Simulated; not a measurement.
# Ca on Au(100): change of the work function, part 2 of 6

Wanted: Δφ(θ) for Ca/Au(100), starting from the bridge site.

Plane-wave DFT, PBE, built-in PAW.

So far, work function, upper face (eV): step 2 (the clean slab) 5.09.

### Step 3. The covered slab, k-mesh 4×4×1, coverage 0.111 ML

System of this step: Ca/Au(100). The cell holds 37 atoms: 36 Au and 1 Ca. Its edges and angles: a = 8.655 Å, b = 8.655 Å, c = 27.254 Å, α = 90.0°, β = 90.0°, γ = 90.0°. Vacuum lies along c.

The clean slab as it ended is repeated in the plane and the adsorbate is set on one face; the cell's size fixes the coverage, and the k-mesh shrinks with it to keep the sampling density about even. Adsorbate and upper layers relax, since the dipole depends on the height.

input.yaml

```yaml
crystal:
  lattice:
    - [8.6549870016, 0.0, 0.0]
    - [0.0, 8.6549870016, 0.0]
    - [0.0, 0.0, 27.2539945966]
  atoms:
    - { symbol: Au, position: [0.1666666667, 0.1666666667, 0.3302268212] }
    - { symbol: Au, position: [0.0, 0.0, 0.405078234] }
    - { symbol: Au, position: [0.1666666667, 0.1666666667, 0.4839278457] }
    - { symbol: Au, position: [0.0, 0.0, 0.5618505717] }
    - { symbol: Au, position: [0.1666666667, 0.5, 0.3302268212] }
    - { symbol: Au, position: [0.0, 0.3333333333, 0.405078234] }
    - { symbol: Au, position: [0.1666666667, 0.5, 0.4839278457] }
    - { symbol: Au, position: [0.0, 0.3333333333, 0.5618505717] }
    - { symbol: Au, position: [0.1666666667, 0.8333333333, 0.3302268212] }
    - { symbol: Au, position: [0.0, 0.6666666667, 0.405078234] }
    - { symbol: Au, position: [0.1666666667, 0.8333333333, 0.4839278457] }
    - { symbol: Au, position: [0.0, 0.6666666667, 0.5618505717] }
    - { symbol: Au, position: [0.5, 0.1666666667, 0.3302268212] }
    - { symbol: Au, position: [0.3333333333, 0.0, 0.405078234] }
    - { symbol: Au, position: [0.5, 0.1666666667, 0.4839278457] }
    - { symbol: Au, position: [0.3333333333, 0.0, 0.5618505717] }
    - { symbol: Au, position: [0.5, 0.5, 0.3302268212] }
    - { symbol: Au, position: [0.3333333333, 0.3333333333, 0.405078234] }
    - { symbol: Au, position: [0.5, 0.5, 0.4839278457] }
    - { symbol: Au, position: [0.3333333333, 0.3333333333, 0.5618505717] }
    - { symbol: Au, position: [0.5, 0.8333333333, 0.3302268212] }
    - { symbol: Au, position: [0.3333333333, 0.6666666667, 0.405078234] }
    - { symbol: Au, position: [0.5, 0.8333333333, 0.4839278457] }
    - { symbol: Au, position: [0.3333333333, 0.6666666667, 0.5618505717] }
    - { symbol: Au, position: [0.8333333333, 0.1666666667, 0.3302268212] }
    - { symbol: Au, position: [0.6666666667, 0.0, 0.405078234] }
    - { symbol: Au, position: [0.8333333333, 0.1666666667, 0.4839278457] }
    - { symbol: Au, position: [0.6666666667, 0.0, 0.5618505717] }
    - { symbol: Au, position: [0.8333333333, 0.5, 0.3302268212] }
    - { symbol: Au, position: [0.6666666667, 0.3333333333, 0.405078234] }
    - { symbol: Au, position: [0.8333333333, 0.5, 0.4839278457] }
    - { symbol: Au, position: [0.6666666667, 0.3333333333, 0.5618505717] }
    - { symbol: Au, position: [0.8333333333, 0.8333333333, 0.3302268212] }
    - { symbol: Au, position: [0.6666666667, 0.6666666667, 0.405078234] }
    - { symbol: Au, position: [0.8333333333, 0.8333333333, 0.4839278457] }
    - { symbol: Au, position: [0.6666666667, 0.6666666667, 0.5618505717] }
    - { symbol: Ca, position: [0.1666666667, 0.0, 0.6697731788] }
kpoints:
  mp_grid: { grid: [4, 4, 1] }
hamiltonian:
  xc: pbe
scf:
  occupations: { method: fermi_dirac, width: 0.1 }
  convergence: { dr2_threshold: 1.0e-08 }
efield:
  axis: 3
  dipole_correction: true
  ramp_position: 0.97
  ramp_width: 0.06
relax:
  f_tol: 0.02
  max_steps: 60
  constraints:
    - { sites: [0, 1, 4, 5, 8, 9, 12, 13, 16, 17, 20, 21, 24, 25, 28, 29, 32, 33] }
output:
  bader: true
  write_potential: true
  write_density: true
  volumetric_format: npy
```

Command:

```sh
dft run input.yaml --threads 4 --pin off --max-ram 12288MiB --backend cpu --events-out ev --progress --plain --runs-dir out
```

Numbers of over 12 decimals in the logs are rounded to 6 here.

Output:

```text
[...]
Crystal: 37 atoms, lattice volume = 2041.564 Å³
Basis set: ecut = 420 eV, 39939 PW (Γ), exchange–correlation on 120×120×384 points (8 copies of the dense FFT grid, shifted against one another)
Bands: 417, of which v1, the nominal top of the filled ones, is band 347 counted from 1 (346 counted from 0)
Symmetry: 4 space group operations
[...]
k-points: 9 of 16
[...]
SCF iter   1: F=—  HF=-475185.080063 eV  |F-HF|=—  |Δ(HF+E_count)|=         —  Δρ=2.71e-3  dr2=2.07e0  ethr=1.77e-3  p=0.727 e·Å  D=6.45e-2 V/Å  ΔV_dip=-1.76 eV  dr2_dipole=7.09e-2  V_vac-E_F(+/−)=2.90/4.65 eV  ⟨swp⟩=8.7  Hψ=16014  notcnv=0  defer=237
[...]
SCF iter  12: F=-475185.013045 eV  HF=-475185.013045 eV  |F-HF|=3.38e-9  |Δ(HF+E_count)|=   1.11e-8  Δρ=2.33e-7  dr2=1.73e-9  ethr=1.44e-12  p=0.869 e·Å  D=7.70e-2 V/Å  ΔV_dip=-2.10 eV  dr2_dipole=3.07e-11  V_vac-E_F(+/−)=2.94/5.04 eV  ⟨swp⟩=9.0  Hψ=22816  notcnv=0
SCF 1 converged in 12 iterations: F = -475185.013045 eV  dr2 = 1.73e-9
[...]
relax step   1: F+E_penalty+E_count = -475185.01304500 eV  Δ(F+E_penalty+E_count) = +0.000e0 eV  max|allowed force component| = 1.634e0 eV/Å  Δτ_max = 0.0000 Å  (12 SCF iters, accepted)
[...]
SCF iter  10: F=-475185.366822 eV  HF=-475185.366822 eV  |F-HF|=7.33e-9  |Δ(HF+E_count)|=   1.01e-8  Δρ=2.26e-7  dr2=1.68e-9  ethr=1.44e-12  p=0.916 e·Å  D=8.12e-2 V/Å  ΔV_dip=-2.21 eV  dr2_dipole=1.16e-11  V_vac-E_F(+/−)=2.83/5.05 eV  ⟨swp⟩=9.0  Hψ=23206  notcnv=0
SCF 2 converged in 10 iterations: F = -475185.366822 eV  dr2 = 1.68e-9
relax step   2: F+E_penalty+E_count = -475185.36682242 eV  Δ(F+E_penalty+E_count) = -3.538e-1 eV  max|allowed force component| = 1.571e0 eV/Å  Δτ_max = 0.1946 Å  (10 SCF iters, accepted)
SCF iter   1: F=—  HF=-475185.694122 eV  |F-HF|=—  |Δ(HF+E_count)|=         —  Δρ=1.58e-3  dr2=6.82e-2  ethr=8.29e-5  p=0.916 e·Å  D=8.12e-2 V/Å  ΔV_dip=-2.21 eV  dr2_dipole=3.19e-4  V_vac-E_F(+/−)=2.84/5.05 eV  ⟨swp⟩=9.9  Hψ=16670  notcnv=0  defer=21
[...]
SCF iter   9: F=-475185.678712 eV  HF=-475185.678712 eV  |F-HF|=1.94e-8  |Δ(HF+E_count)|=   3.94e-7  Δρ=4.36e-7  dr2=9.83e-9  ethr=1.44e-12  p=0.965 e·Å  D=8.55e-2 V/Å  ΔV_dip=-2.33 eV  dr2_dipole=3.40e-12  V_vac-E_F(+/−)=2.72/5.06 eV  ⟨swp⟩=9.9  Hψ=25353  notcnv=0
SCF 3 converged in 9 iterations: F = -475185.678712 eV  dr2 = 9.83e-9
[...]
relax step   3: F+E_penalty+E_count = -475185.67871206 eV  Δ(F+E_penalty+E_count) = -3.119e-1 eV  max|allowed force component| = 1.046e0 eV/Å  Δτ_max = 0.1951 Å  (9 SCF iters, accepted)
[...]
relax step   4: F+E_penalty+E_count = -475185.81472174 eV  Δ(F+E_penalty+E_count) = -1.360e-1 eV  max|allowed force component| = 2.594e-1 eV/Å  Δτ_max = 0.1948 Å  (10 SCF iters, accepted)
[...]
relax step   5: F+E_penalty+E_count = -475185.88517442 eV  Δ(F+E_penalty+E_count) = -7.045e-2 eV  max|allowed force component| = 8.396e-2 eV/Å  Δτ_max = 0.2000 Å  (10 SCF iters, accepted)
SCF iter   1: F=—  HF=-475185.888463 eV  |F-HF|=—  |Δ(HF+E_count)|=         —  Δρ=3.60e-4  dr2=2.06e-3  ethr=3.60e-6  p=0.922 e·Å  D=8.17e-2 V/Å  ΔV_dip=-2.23 eV  dr2_dipole=1.36e-5  V_vac-E_F(+/−)=2.84/5.07 eV  ⟨swp⟩=6.2  Hψ=11009  notcnv=0  defer=40
[...]
SCF iter   8: F=-475185.888293 eV  HF=-475185.888293 eV  |F-HF|=8.03e-9  |Δ(HF+E_count)|=   1.63e-8  Δρ=2.47e-7  dr2=3.04e-9  ethr=1.44e-12  p=0.917 e·Å  D=8.13e-2 V/Å  ΔV_dip=-2.22 eV  dr2_dipole=3.09e-10  V_vac-E_F(+/−)=2.85/5.07 eV  ⟨swp⟩=9.4  Hψ=24776  notcnv=0
SCF 6 converged in 8 iterations: F = -475185.888293 eV  dr2 = 3.04e-9
relax step   6: F+E_penalty+E_count = -475185.88829252 eV  Δ(F+E_penalty+E_count) = -3.118e-3 eV  max|allowed force component| = 1.329e-2 eV/Å  Δτ_max = 0.0172 Å  (8 SCF iters, accepted)
NSCF: frozen V_eff on 9 k-points
[...]
SCF converged after 8 iterations
Free energy (F): -475185.888293 eV
[...]
Internal energy: -475185.487598 eV  (E = F + TS)
E sigma→0 (E₀):  -475185.687945 eV
Entropy (-TS):   -0.400694 eV (-10.830 meV/atom)
Fermi energy:    3.574023 eV
Dipole field:    D = 0.081281 V/Å  (p = 0.917050 e·Å, saw-weighted, corrected)
Work function:   Φ+ = 2.8517 eV   Φ− = 5.0670 eV
[...]
--- Forces (eV/Å), atoms counted from 1 ---
  atom   1  Au     0.00000000    -0.00874071    -0.32332950
  atom   2  Au    -0.02490370     0.00000000     0.32231244
  atom   3  Au     0.00000000    -0.00612763    -0.00157697
  atom   4  Au     0.00555233     0.00000000    -0.01329108
  atom   5  Au     0.00000000     0.00000000    -0.31883781
  atom   6  Au     0.02890419     0.08112656     0.36755922
  atom   7  Au     0.00000000     0.00000000     0.00341510
  atom   8  Au     0.00279369    -0.00102880     0.00165997
  atom   9  Au     0.00000000     0.00874071    -0.32332950
  atom  10  Au     0.02890419    -0.08112656     0.36755922
  atom  11  Au     0.00000000     0.00612763    -0.00157697
  atom  12  Au     0.00279369     0.00102880     0.00165997
  atom  13  Au    -0.00601969    -0.00685130    -0.34855814
  atom  14  Au     0.02490370     0.00000000     0.32231244
  atom  15  Au    -0.00016198    -0.00008313     0.00130679
  atom  16  Au    -0.00555233     0.00000000    -0.01329108
  atom  17  Au     0.01228708     0.00000000    -0.33366766
  atom  18  Au    -0.02890419     0.08112656     0.36755922
  atom  19  Au    -0.00263533     0.00000000    -0.00009298
  atom  20  Au    -0.00279369    -0.00102880     0.00165997
  atom  21  Au    -0.00601969     0.00685130    -0.34855814
  atom  22  Au    -0.02890419    -0.08112656     0.36755922
  atom  23  Au    -0.00016198     0.00008313     0.00130679
  atom  24  Au    -0.00279369     0.00102880     0.00165997
  atom  25  Au     0.00601969    -0.00685130    -0.34855814
  atom  26  Au     0.00000000     0.00000000     0.28704154
  atom  27  Au     0.00016198    -0.00008313     0.00130679
  atom  28  Au     0.00000000     0.00000000    -0.00337542
  atom  29  Au    -0.01228708     0.00000000    -0.33366766
  atom  30  Au     0.00000000     0.11739858     0.31303910
  atom  31  Au     0.00263533     0.00000000    -0.00009298
  atom  32  Au     0.00000000     0.00045648     0.00206669
  atom  33  Au     0.00601969     0.00685130    -0.34855814
  atom  34  Au     0.00000000    -0.11739858     0.31303910
  atom  35  Au     0.00016198     0.00008313     0.00130679
  atom  36  Au     0.00000000    -0.00045648     0.00206669
  atom  37  Ca     0.00000000     0.00000000     0.01287061
  max |Σ_I F_I| component: 9.46e-5 eV/Å
--- Band table (eV; the first three rows and the last of 9) ---
  k-point 0: bands = [... 343 lower, 2.4782, 2.7118, 2.8185, 2.8232, 2.9267, 3.2787, 3.2884, 3.3327, ... 66 higher]
  k-point 1: bands = [... 343 lower, 2.6029, 2.8712, 2.9963, 3.0931, 3.1060, 3.1819, 3.6978, 4.1090, ... 66 higher]
  k-point 2: bands = [... 343 lower, 3.3905, 3.4333, 3.4405, 3.5814, 3.6457, 3.6703, 3.7132, 3.7567, ... 66 higher]
  k-point 8: bands = [... 343 lower, 3.9461, 3.9582, 3.9632, 3.9828, 3.9968, 4.0043, 4.2588, 4.3743, ... 66 higher]
--- Relaxed structure (6 steps of the walk, 6 accepted, 0 SCFs on fresh bases) ---
  F+E_penalty+E_count = -475185.88829252 eV   max|allowed force component| = 1.329e-2 eV/Å
  atoms:
    - { symbol: Au, position: [0.166667, 0.1666666667, 0.330227] }
    - { symbol: Au, position: [1.6666659794015238e-11, 0.0, 0.405078234] }
    - { symbol: Au, position: [0.166667, 0.167795, 0.483542] }
    - { symbol: Au, position: [-0.013631, 0.0, 0.559469] }
    - { symbol: Au, position: [0.166667, 0.5, 0.330227] }
    - { symbol: Au, position: [1.6666659794015238e-11, 0.3333333333, 0.405078234] }
    - { symbol: Au, position: [0.166667, 0.5, 0.485999] }
    - { symbol: Au, position: [0.00128691, 0.331393, 0.565778] }
    - { symbol: Au, position: [0.166667, 0.833333, 0.330227] }
    - { symbol: Au, position: [1.6666659794015238e-11, 0.6666666667, 0.405078234] }
    - { symbol: Au, position: [0.166667, 0.832205, 0.483542] }
    - { symbol: Au, position: [0.00128691, 0.668607, 0.565778] }
    - { symbol: Au, position: [0.500000, 0.1666666667, 0.330227] }
    - { symbol: Au, position: [0.333333, 0.0, 0.405078234] }
    - { symbol: Au, position: [0.500898, 0.169181, 0.482971] }
    - { symbol: Au, position: [0.346964, 0.0, 0.559469] }
    - { symbol: Au, position: [0.500000, 0.5, 0.330227] }
    - { symbol: Au, position: [0.333333, 0.3333333333, 0.405078234] }
    - { symbol: Au, position: [0.498010, 0.5, 0.485419] }
    - { symbol: Au, position: [0.332046, 0.331393, 0.565778] }
    - { symbol: Au, position: [0.500000, 0.833333, 0.330227] }
    - { symbol: Au, position: [0.333333, 0.6666666667, 0.405078234] }
    - { symbol: Au, position: [0.500898, 0.830819, 0.482971] }
    - { symbol: Au, position: [0.332046, 0.668607, 0.565778] }
    - { symbol: Au, position: [0.833333, 0.1666666667, 0.330227] }
    - { symbol: Au, position: [0.666667, 0.0, 0.405078234] }
    - { symbol: Au, position: [0.832436, 0.169181, 0.482971] }
    - { symbol: Au, position: [0.666667, 0.0, 0.563695] }
    - { symbol: Au, position: [0.833333, 0.5, 0.330227] }
    - { symbol: Au, position: [0.666667, 0.3333333333, 0.405078234] }
    - { symbol: Au, position: [0.835324, 0.5, 0.485419] }
    - { symbol: Au, position: [0.666667, 0.333117, 0.562515] }
    - { symbol: Au, position: [0.833333, 0.833333, 0.330227] }
    - { symbol: Au, position: [0.666667, 0.6666666667, 0.405078234] }
    - { symbol: Au, position: [0.832436, 0.830819, 0.482971] }
    - { symbol: Au, position: [0.666667, 0.666883, 0.562515] }
    - { symbol: Ca, position: [0.166667, 0.0, 0.640592] }
--- Bader charges: 37 sites ---
  site symbol  charge [e]  shift [e]
     0     Au     -0.0359     0.0000
     1     Au      0.0412     0.0000
     2     Au      0.0110     0.0000
     3     Au     -0.3432     0.0001
     4     Au     -0.0389     0.0000
     5     Au      0.0389     0.0000
     6     Au      0.0211     0.0000
     7     Au     -0.1478     0.0000
     8     Au     -0.0359     0.0000
     9     Au      0.0389     0.0000
    10     Au      0.0110     0.0000
    11     Au     -0.1478     0.0000
    12     Au     -0.0359     0.0000
    13     Au      0.0412     0.0000
    14     Au      0.0152     0.0000
    15     Au     -0.3432     0.0001
    16     Au     -0.0339     0.0000
    17     Au      0.0389     0.0000
    18     Au      0.0230     0.0000
    19     Au     -0.1478     0.0000
    20     Au     -0.0360     0.0000
    21     Au      0.0389     0.0000
    22     Au      0.0152     0.0000
    23     Au     -0.1478     0.0000
    24     Au     -0.0359     0.0000
    25     Au      0.0434     0.0000
    26     Au      0.0152     0.0000
    27     Au     -0.0769     0.0000
    28     Au     -0.0339     0.0000
    29     Au      0.0374     0.0000
    30     Au      0.0231     0.0000
    31     Au     -0.0688     0.0000
    32     Au     -0.0359     0.0000
    33     Au      0.0374     0.0000
    34     Au      0.0152     0.0000
    35     Au     -0.0688     0.0000
    36     Ca      1.3085     0.0002
  estimated error of the sums over rays = 5.2e-4 e
```

The job ended after 38 min (4 threads of Intel Xeon Platinum 8259CL at 2.50GHz (Skylake/Cascade Lake), shared host; peak memory 9.7 GiB).

The steps of the relaxation:

```tsv
step	energy less that of the first step (eV)	largest force component (eV/Å)
1	0.0000	1.6338
2	-0.3538	1.5706
3	-0.6657	1.0455
4	-0.8017	0.2594
5	-0.8721	0.0840
6	-0.8752	0.0133
```

The run keeps the 4 symmetry operations that it works with, so distortions that break them were not tested.

The atoms that moved most (Å):

```tsv
atom	dx	dy	dz	length
Ca37	0.000	0.000	-0.795	0.795
Au4	-0.118	0.000	-0.065	0.135
Au16	0.118	0.000	-0.065	0.135
Au20	-0.011	-0.017	0.107	0.109
Au24	-0.011	0.017	0.107	0.109
Au8	0.011	-0.017	0.107	0.109
Au12	0.011	0.017	0.107	0.109
Au7	0.000	0.000	0.056	0.056
```

The relaxed structure:

```
Au Ca
1.0
     8.65499    0.00000    0.00000
     0.00000    8.65499    0.00000
     0.00000    0.00000   27.25399
Au Ca
36 1
Cartesian
  1.4425 1.4425 9.0000
  0.0000 0.0000 11.0400
  1.4425 1.4523 13.1785
  -0.1180 0.0000 15.2478
  1.4425 4.3275 9.0000
  0.0000 2.8850 11.0400
  1.4425 4.3275 13.2454
  0.0111 2.8682 15.4197
  1.4425 7.2125 9.0000
  0.0000 5.7700 11.0400
  1.4425 7.2027 13.1785
  0.0111 5.7868 15.4197
  4.3275 1.4425 9.0000
  2.8850 0.0000 11.0400
  4.3353 1.4643 13.1629
  3.0030 0.0000 15.2478
  4.3275 4.3275 9.0000
  2.8850 2.8850 11.0400
  4.3103 4.3275 13.2296
  2.8739 2.8682 15.4197
  4.3275 7.2125 9.0000
  2.8850 5.7700 11.0400
  4.3353 7.1907 13.1629
  2.8739 5.7868 15.4197
  7.2125 1.4425 9.0000
  5.7700 0.0000 11.0400
  7.2047 1.4643 13.1629
  5.7700 0.0000 15.3629
  7.2125 4.3275 9.0000
  5.7700 2.8850 11.0400
  7.2297 4.3275 13.2296
  5.7700 2.8831 15.3308
  7.2125 7.2125 9.0000
  5.7700 5.7700 11.0400
  7.2047 7.1907 13.1629
  5.7700 5.7719 15.3308
  1.4425 0.0000 17.4587
```

This step gave:

- energy at zero smearing: -475185.6879 eV
- work function, upper face: 2.852 eV
- work function, lower face: 5.067 eV
- dipole along the normal: 0.9170 e·Å
- step between the vacuum levels: -2.215 eV

Running mean over 2.04 Å of the planar mean; the ramp of the sawtooth is left out. The electron's electrostatic potential energy less the Fermi level by z:

```tsv
z (Å)	electron's electrostatic potential energy less the Fermi level (eV)
4	5.07
5	5.06
6	5.03
7	4.40
8	-1.97
9	-7.96
10	-8.52
11	-8.55
12	-7.69
13	-8.31
14	-7.56
15	-7.83
16	-5.50
17	1.20
18	2.19
19	2.66
20	2.82
21	2.85
22	2.85
23	2.85
24	2.85
```

The relaxation took 6 steps and lowered the energy by 0.88 eV; the largest force on the free atoms ends at 0.013 eV/Å.

The covered face has 2.85 eV, -2.24 eV against the clean one; the bare back face has moved by +0.02 eV, a measure of how thin the slab is.

(Part 2 of 6 ends here.)

[Logs are printed without paths, hosts, clocks, repeated set-up lines and the standing remarks that a program may print on its own settings, such as how far it seeks lower states.]

[Hosts, paths, dates, database ids (printed as entryN), source tags and the programs' standing remarks are cut or masked in the printed files.]

[Maps of the electrostatic potential energy from the program leave out the sawtooth potential of an applied field or a dipole correction, so their vacuum need not be flat; planar profiles and work functions include it.]
